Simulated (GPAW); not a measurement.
# STM contrast on 1T-MnSe2 monolayer

Wanted: filled- and empty-state images of 1T-MnSe2 monolayer, with its work function.

Program: GPAW 26.7.0. Level of theory: GPAW, PAW setups; layer in a repeated cell with vacuum, relaxation of atoms and in-plane cell, in the first sound run; inputs show where later runs differ. Results are calculated unless marked as measured.

This is a report of a sequence of runs, with most program output left out.

## (1) Set-up

The cell holds 3 atoms: 2 Se and 1 Mn. Cell: a = 3.490 Å, b = 3.490 Å, c = 18.861 Å, α = 90.0°, β = 90.0°, γ = 120.0°. Vacuum lies along c.

## (2) Relaxation

The atoms are relaxed first, since the surface dipole, and with it the work function, follows the positions of the outer layers.

run.py

```python
import json
import numpy as np
from ase import Atoms
from ase.filters import FrechetCellFilter
from ase.optimize import BFGS
from gpaw import GPAW, PW

slab = Atoms(
    ['Se', 'Mn', 'Se'],
    positions=[
        [1.74500, 1.00748, 8.00000],
        [0.00000, 0.00000, 9.43032],
        [-0.00000, 2.01495, 10.86063]],
    cell=[[3.49, 0.0, 0.0], [-1.745, 3.02243, 0.0], [0.0, 0.0, 18.8606]],
    pbc=[True, True, True],
    magmoms=[0.0, 4.0, 0.0])

slab.calc = GPAW(mode=PW(600), xc='PBE', kpts={'size': (9, 9, 1), 'gamma': True},
                 occupations={'name': 'fermi-dirac', 'width': 0.05}, nbands='160%',
                 convergence={'density': 1e-05}, maxiter=200,
                 symmetry={'tolerance': 1e-3}, txt='slab.txt')
result = {}
# The in-plane cell is free; stress needs a cell that repeats along all three vectors
path = []
opt = BFGS(FrechetCellFilter(slab, mask=[1, 1, 0, 0, 0, 1]), maxstep=0.2)
opt.attach(lambda: path.append((slab.get_potential_energy(), slab.positions.tolist(), slab.get_forces().tolist())))
result['relaxed'] = bool(opt.run(fmax=0.02, steps=45))
result['path'] = path
result['cell'] = slab.cell.tolist()
print('in-plane lattice', slab.cell.cellpar().round(4)[[0, 1, 5]])
energy = slab.get_potential_energy()
fermi = slab.calc.get_fermi_level()
v = slab.calc.get_electrostatic_potential().mean((0, 1)) - fermi
n = slab.calc.get_pseudo_density().mean((0, 1))
L = slab.cell[2, 2]
z = np.arange(len(v)) * L / len(v)
low, high = slab.positions[:, 2].min(), slab.positions[:, 2].max()
below, above = np.interp([low - 5.8, high + 5.8], z, v)
slopes = [np.interp(x, z, np.gradient(v, z)) for x in (low - 5.8, high + 5.8)]
eps = np.array([[slab.calc.get_eigenvalues(k, s) for k in range(len(slab.calc.get_ibz_k_points()))]
                for s in range(slab.calc.get_number_of_spins())]) - fermi
top, bottom = eps[eps < 0].max(), eps[eps > 0].min()
dipole = slab.get_dipole_moment()[2]
print(f'energy {energy:.4f} eV, Fermi level {fermi:.4f} eV, dipole {dipole:.5f} e A')
print(f'potential 5.8 A off the faces, from the Fermi level: lower {below:.4f} eV, upper {above:.4f} eV')
print(f'slope of the potential there: lower {slopes[0]:.5f}, upper {slopes[1]:.5f} eV/A')
print(f'nearest levels on the mesh: {top:.4f} and {bottom:.4f} eV')
print('magnetic moment', round(slab.get_magnetic_moment(), 3))
result.update(energy=energy, fermi=fermi, dipole=dipole, below=below, above=above, slopes=slopes, edges=[top, bottom],
              z=z.tolist(), v=v.tolist(), n=n.tolist(), positions=slab.positions.tolist(),
              forces=slab.get_forces(apply_constraint=False).tolist(), moments=slab.get_magnetic_moments().tolist())
json.dump(result, open('result.json', 'w'))
```

On the command line:

```console
OMP_NUM_THREADS=1 OPENBLAS_NUM_THREADS=1 python run.py
```

The job ended after 4.2 min (1 thread of Arm Neoverse V2, shared host; peak memory 0.41 GiB).

This step gave:

```yaml
dipole_along_the_normal: 4.44e-4 e·Å
levels_nearest_the_fermi_level_on_the_mesh: -0.01898, 0.09811 eV from the Fermi level
site_moments: -0.05503, 2.836, -0.05503 μB
sum_of_the_site_moments: 2.726 μB
```

Table of electrostatic potential energy of an electron (without an applied field's), less the Fermi level, planar mean by z:

```csv
z (Å),"electrostatic potential energy of an electron (without an applied field's), less the Fermi level, planar mean (eV)"
0.0,5.08
0.5,5.08
1.0,5.08
1.5,5.08
2.0,5.08
2.5,5.08
3.0,5.08
3.5,5.08
4.0,5.08
4.5,5.08
5.0,5.08
5.5,5.05
6.0,4.95
6.5,4.50
7.0,2.50
7.5,-5.46
8.0,-18.1
8.5,-7.61
9.0,-6.69
9.5,-10.5
10.0,-5.52
10.5,-10.8
11.0,-16.6
11.5,-2.20
12.0,3.37
12.5,4.69
13.0,4.99
13.5,5.06
14.0,5.07
14.5,5.08
15.0,5.08
15.5,5.08
16.0,5.08
16.5,5.08
17.0,5.08
17.5,5.08
18.0,5.08
18.5,5.08
```

Pseudo valence density, planar mean against z:

z (Å), pseudo valence density, planar mean (e/Å³) and a bar:
```
      4.5       0.00 
      5.0       0.00 
      5.5       0.00 
      6.0       0.01 
      6.5       0.03 #
      7.0       0.12 ##
      7.5       0.33 ######
      8.0       0.21 ####
      8.5       0.43 ########
      9.0       0.78 ##############
      9.5       1.64 ##############################
     10.0       0.54 ##########
     10.5       0.41 ########
     11.0       0.24 ####
     11.5       0.27 #####
     12.0       0.08 ##
     12.5       0.02 
     13.0       0.00 
     13.5       0.00 
     14.0       0.00 
     14.5       0.00
```

Site moment by atom:

```csv
atom,site moment (μB)
Se1,-0.06
Mn2,2.84
Se3,-0.06
```

The relaxation lowered the energy of the cell by 7.0e-4 eV (energies extrapolated to zero smearing; the optimiser's log prints free energies). The largest force left on a free atom is 0.0028 eV/Å.

## (3) Plane waves, PBE

The work function is the vacuum plateau of the electrostatic potential less the Fermi level; a dipole layer lets the two faces have plateaus of their own.

This step: GPAW, PAW setups; slab in vacuum (GPAW 26.7.0).

run.py

```python
import json
import numpy as np
from ase import Atoms
from ase.dft.stm import STM
from gpaw import GPAW, PW

slab = Atoms(
    ['Se', 'Mn', 'Se'],
    positions=[
        [1.74100, 1.00517, 8.00000],
        [0.00000, -0.00000, 9.43866],
        [0.00000, 2.01033, 10.87732]],
    cell=[[3.48199, 0.0, 0.0], [-1.741, 3.01549, 0.0], [0.0, 0.0, 18.8773]],
    pbc=[True, True, False],
    magmoms=[0.0, 4.0, 0.0])

slab.calc = GPAW(mode=PW(400), xc='PBE', kpts={'size': (9, 9, 1), 'gamma': True},
                 occupations={'name': 'fermi-dirac', 'width': 0.05}, nbands='160%',
                 convergence={'density': 1e-05}, maxiter=200,
                 poissonsolver={'dipolelayer': 'xy'},
                 symmetry={'tolerance': 1e-3}, txt='slab.txt')
result = {}
energy = slab.get_potential_energy()
fermi = slab.calc.get_fermi_level()
v = slab.calc.get_electrostatic_potential().mean((0, 1)) - fermi
n = slab.calc.get_pseudo_density().mean((0, 1))
L = slab.cell[2, 2]
z = np.arange(len(v)) * L / len(v)
low, high = slab.positions[:, 2].min(), slab.positions[:, 2].max()
below, above = np.interp([low - 5.8, high + 5.8], z, v)
slopes = [np.interp(x, z, np.gradient(v, z)) for x in (low - 5.8, high + 5.8)]
eps = np.array([[slab.calc.get_eigenvalues(k, s) for k in range(len(slab.calc.get_ibz_k_points()))]
                for s in range(slab.calc.get_number_of_spins())]) - fermi
top, bottom = eps[eps < 0].max(), eps[eps > 0].min()
dipole = slab.get_dipole_moment()[2]
print(f'energy {energy:.4f} eV, Fermi level {fermi:.4f} eV, dipole {dipole:.5f} e A')
print(f'potential 5.8 A off the faces, from the Fermi level: lower {below:.4f} eV, upper {above:.4f} eV')
print(f'slope of the potential there: lower {slopes[0]:.5f}, upper {slopes[1]:.5f} eV/A')
print(f'nearest levels on the mesh: {top:.4f} and {bottom:.4f} eV')
print('magnetic moment', round(slab.get_magnetic_moment(), 3))
result.update(energy=energy, fermi=fermi, dipole=dipole, below=below, above=above, slopes=slopes, edges=[top, bottom],
              z=z.tolist(), v=v.tolist(), n=n.tolist(), positions=slab.positions.tolist(),
              forces=slab.get_forces(apply_constraint=False).tolist(), moments=slab.get_magnetic_moments().tolist())

# Images need the states of the whole zone, up to time reversal
slab.calc = slab.calc.fixed_density(symmetry={'point_group': False}, txt='states.txt', nbands='220%',
                                    convergence={'bands': 'CBM+0.8'})
stm = STM(slab)
result['stm'] = []
for bias in [-0.5, 0.5]:
    height = high + 3.0
    current = stm.get_averaged_current(bias, height)
    x, y, h = stm.scan(bias, current)
    i, f = divmod(height / L * stm.ldos.shape[2], 1)
    I = abs((1 - f) * stm.ldos[:, :, int(i)] + f * stm.ldos[:, :, int(i) + 1])
    print(f'bias {bias} V: mean current at 3.0 A {current:.4e}, corrugation {np.ptp(h):.4f} A')
    result['stm'].append(dict(bias=bias, current=current, h=(h - high).tolist(), I=I.tolist()))
json.dump(result, open('result.json', 'w'))
```

Elapsed: 3.3 min, on 1 thread; peak memory 0.46 GiB.

Numbers from this step:

```
dipole along the normal                    : 3.18e-4 e·Å
levels nearest the Fermi level on the mesh : -0.01900, 0.09823 eV from the Fermi level
upper work function                        : 5.081 eV
lower work function                        : 5.084 eV
site moments                               : -0.05499, 2.835, -0.05499 μB
corrugation -0.5                           : 0.1982 Å
corrugation 0.5                            : 0.3563 Å
sum of the site moments                    : 2.725 μB
```

Table of electrostatic potential energy of an electron (without an applied field's), less the Fermi level, planar mean by z:

z (Å), electrostatic potential energy of an electron (without an applied field's), less the Fermi level, planar mean (eV) and a bar from the least value:
```
      0.0        5.1 ##############################
      0.5        5.1 ##############################
      1.0        5.1 ##############################
      1.5        5.1 ##############################
      2.0        5.1 ##############################
      2.5        5.1 ##############################
      3.0        5.1 ##############################
      3.5        5.1 ##############################
      4.0        5.1 ##############################
      4.5        5.1 ##############################
      5.0        5.1 ##############################
      5.5        5.1 ##############################
      6.0        5.0 ##############################
      6.5        4.5 #############################
      7.0        2.6 ###########################
      7.5       -5.3 #################
      8.0      -18.1 
      8.5       -7.7 #############
      9.0       -6.6 ###############
      9.5      -10.5 ##########
     10.0       -5.6 ################
     10.5      -10.5 ##########
     11.0      -16.7 ##
     11.5       -2.4 ####################
     12.0        3.3 ############################
     12.5        4.7 #############################
     13.0        5.0 ##############################
     13.5        5.1 ##############################
     14.0        5.1 ##############################
     14.5        5.1 ##############################
     15.0        5.1 ##############################
     15.5        5.1 ##############################
     16.0        5.1 ##############################
     16.5        5.1 ##############################
     17.0        5.1 ##############################
     17.5        5.1 ##############################
     18.0        5.1 ##############################
     18.5        5.1 ##############################
```

The pseudo valence density, planar mean by z:

```csv
z (Å),"pseudo valence density, planar mean (e/Å³)"
0.00,0
0.63,0
1.26,0
1.89,0
2.52,0
3.15,0
3.78,1.1e-5
4.40,5.9e-5
5.24,6.7e-4
5.87,0.00425
6.50,0.0280
7.13,0.164
7.76,0.305
8.39,0.423
9.02,0.772
9.65,1.38
10.28,0.425
10.91,0.198
11.54,0.260
12.17,0.0521
12.79,0.00794
13.42,0.00124
14.26,1.1e-4
14.89,1.7e-5
15.52,4.1e-6
16.15,0
16.78,0
17.41,0
18.04,0
18.67,0
```

Tip height over the top atom over a1 and a2. Sample bias -0.5 V, constant current at the mean current 3.0 Å over the top atom.

Ten even steps from '_' (2.90 Å) to '@' (3.10 Å):
```
____..::--++**########**++--::..____
__..::--++**##%%%%%%##**++--::..____
..::--++**##%%%%%%%%##**++--::......
::--++**##%%@@@@@@%%##**++--::::..::
--++**##%%@@@@@@@@%%##**++--::::::::
++**##%%@@@@@@@@@@%%##**++==--::--==
**##%%%%@@@@@@@@%%%%##**++==----==++
**##%%%%@@@@@@%%%%##**++====--====++
**##%%%%%%%%%%%%##****++========++**
**##############****++++======++++**
****************++++++========++++++
++++++++++++++++==================++
------------========================
::::::::::::------==========------::
........::::::--====++++====--::::::
______....::--====++++++====--::....
______..::::==++++****++++==::::..__
______..::--++**********++--::..____
```
Columns: a1 from 0 to 0.944; rows upwards: a2 from 0 to 0.944.

Local density of states summed over the bias window over a1 and a2. Sample bias -0.5 V, constant height 3.0 Å over the top atom.

Ten even steps from '_' (0.69 × 1e-5 arbitrary) to '@' (1.10 × 1e-5 arbitrary):
```
____..::--==++********++==--::..____
__..::--==++##########++==--::..____
..::--==++##%%%%%%%%##++==--::..____
::--==++##%%@@@@@@%%##++==--::......
--==++##%%@@@@@@@@%%##++==--::....::
==++##%%@@@@@@@@@@%%##++==--::::::--
++**##%%@@@@@@@@%%##**++==--------==
++**##%%@@@@@@%%##**++====------====
****##%%%%%%%%##****++==--------==++
++**##########**++++====------====++
++++++++++++++++====================
==================----======----====
----------------------====----------
::::::::::::::--------==--------::::
............::----========----::....
________....::--==========--::....__
________..::--====++++====--::..____
______..::--==++++**++++==--::..____
```
Columns: a1 from 0 to 0.944; rows upwards: a2 from 0 to 0.944.

Tip height over the top atom over a1 and a2. Sample bias 0.5 V, constant current at the mean current 3.0 Å over the top atom.

Ten even steps from '_' (2.76 Å) to '@' (3.12 Å):
```
__..::==++**##%%%%%%%%##**++==::..__
..::==++**##%%%%@@%%%%##**++==::....
--==++**##%%@@@@@@@@%%##**++==--::::
==++**##%%@@@@@@@@@@%%##**++==------
++**##%%@@@@@@@@@@@@%%##**++========
**##%%@@@@@@@@@@@@@@%%##**++++++++++
##%%%%@@@@@@@@@@@@%%%%##****++++****
%%%%@@@@@@@@@@@@@@%%%%####******####
%%%%%%@@@@@@@@%%%%%%################
%%%%%%%%%%%%%%%%%%##################
####################################
****************##################**
++++++++++++++****############****++
============++++**##########**++++==
--::::----==++++**########**++++==--
......::--==++**##########**++==--::
____..::--==++**########**++==--::..
____..--==++**##%%%%%%##**++==--..__
```
Columns: a1 from 0 to 0.944; rows upwards: a2 from 0 to 0.944.

Local density of states summed over the bias window over a1 and a2. Sample bias 0.5 V, constant height 3.0 Å over the top atom.

Values in units of 1e-5 arbitrary, 12 rows by 16 columns, each cell a mean:
```
2.4 2.6 2.9 3.2 3.6 3.9 4.2 4.4 4.3 4.1 3.8 3.5 3.1 2.8 2.5 2.4
2.7 2.9 3.3 3.6 4.0 4.3 4.5 4.6 4.4 4.2 3.8 3.5 3.1 2.8 2.6 2.6
3.2 3.5 3.8 4.2 4.5 4.7 4.8 4.7 4.5 4.2 3.8 3.5 3.2 3.0 2.9 3.0
3.6 3.9 4.2 4.5 4.8 4.9 4.9 4.7 4.5 4.2 3.8 3.6 3.3 3.2 3.2 3.3
4.0 4.3 4.5 4.7 4.8 4.8 4.7 4.6 4.4 4.1 3.9 3.7 3.6 3.6 3.6 3.8
4.2 4.3 4.5 4.6 4.6 4.6 4.5 4.4 4.2 4.0 3.9 3.8 3.8 3.8 3.8 4.0
4.1 4.1 4.1 4.2 4.2 4.1 4.1 4.1 4.0 3.9 3.9 3.9 3.9 3.9 3.9 4.0
3.8 3.7 3.7 3.7 3.7 3.8 3.8 3.8 3.8 3.9 3.9 3.9 3.9 3.8 3.8 3.8
3.3 3.2 3.2 3.2 3.3 3.4 3.5 3.7 3.8 3.9 3.9 3.9 3.8 3.7 3.5 3.4
2.9 2.8 2.8 2.9 3.0 3.2 3.5 3.7 3.8 3.9 3.9 3.8 3.6 3.4 3.2 3.0
2.5 2.5 2.6 2.8 3.0 3.3 3.6 3.8 3.9 4.0 3.9 3.7 3.4 3.1 2.8 2.6
2.3 2.4 2.6 2.9 3.2 3.5 3.8 4.0 4.1 4.1 3.8 3.6 3.2 2.9 2.6 2.4
```
Columns: a1 from 0 to 0.944; rows upwards: a2 from 0 to 0.944.

The potential is flat to 1.7e-5 eV/Å where it is read, so the vacuum is wide enough.

## (4) A changed run

One more run, with changed settings.

run.py: that of step 3 with these lines changed.

```diff
@@ -3,3 +3,2 @@
 from ase import Atoms
-from ase.dft.stm import STM
 from gpaw import GPAW, PW
@@ -17,4 +16,4 @@
 slab.calc = GPAW(mode=PW(400), xc='PBE', kpts={'size': (9, 9, 1), 'gamma': True},
-                 occupations={'name': 'fermi-dirac', 'width': 0.05}, nbands='160%',
-                 convergence={'density': 1e-05}, maxiter=200,
+                 occupations={'name': 'fermi-dirac', 'width': 1.0}, nbands='160%',
+                 convergence={'density': 1e-05}, maxiter=100,
                  poissonsolver={'dipolelayer': 'xy'},
@@ -43,16 +42,2 @@
               forces=slab.get_forces(apply_constraint=False).tolist(), moments=slab.get_magnetic_moments().tolist())
-
-# Images need the states of the whole zone, up to time reversal
-slab.calc = slab.calc.fixed_density(symmetry={'point_group': False}, txt='states.txt', nbands='220%',
-                                    convergence={'bands': 'CBM+0.8'})
-stm = STM(slab)
-result['stm'] = []
-for bias in [-0.5, 0.5]:
-    height = high + 3.0
-    current = stm.get_averaged_current(bias, height)
-    x, y, h = stm.scan(bias, current)
-    i, f = divmod(height / L * stm.ldos.shape[2], 1)
-    I = abs((1 - f) * stm.ldos[:, :, int(i)] + f * stm.ldos[:, :, int(i) + 1])
-    print(f'bias {bias} V: mean current at 3.0 A {current:.4e}, corrugation {np.ptp(h):.4f} A')
-    result['stm'].append(dict(bias=bias, current=current, h=(h - high).tolist(), I=I.tolist()))
 json.dump(result, open('result.json', 'w'))
```

Elapsed: 62 s, on 1 thread; peak memory 0.24 GiB.

The run finished. A setting was moved off its sound value on purpose, so it serves as a test and not as the result.

The fault put into the input: a smearing of electronvolts (width = 1.0).

Side by side:

```csv
quantity,this run,sound run,difference
sum of the site moments (μB),1.139e-6,2.7252,-2.73
```

One result that differs is the sum of the site moments, 1.1e-6 μB against 2.73 μB.

## (5) What came out

| Property | Result |
| --- | --- |
| work function, both faces | 5.08 eV |
| dipole along the normal | 3.2e-4 e Å, near the numerical noise |
| corrugation at -0.5 V | 0.198 Å |
| corrugation at 0.5 V | 0.356 Å |

What this shows: The corrugation at constant current is largest at 0.5 V, where the tip height varies by 0.36 Å over the cell. Negative sample bias images filled states, positive bias empty ones. The images are of Tersoff-Hamann type: an s-wave tip, no tip-sample forces, heights closer than in a microscope. The small printed dipole stands for a step of -5.5 meV from the lower to the upper face, and the probes find -3.3 meV; values this small are near the numerical noise of both. One magnetic start was tried; another order may lie lower. The layer's cell and atoms come from the relaxation; spin-orbit coupling and temperature are left out.

[Logs are printed without paths, hosts, clocks, repeated set-up lines and the standing remarks that a program may print on its own settings, such as how far it seeks lower states.]

[Hosts, paths, dates, database ids (printed as entryN), source tags and the programs' standing remarks are cut or masked in the printed files.]
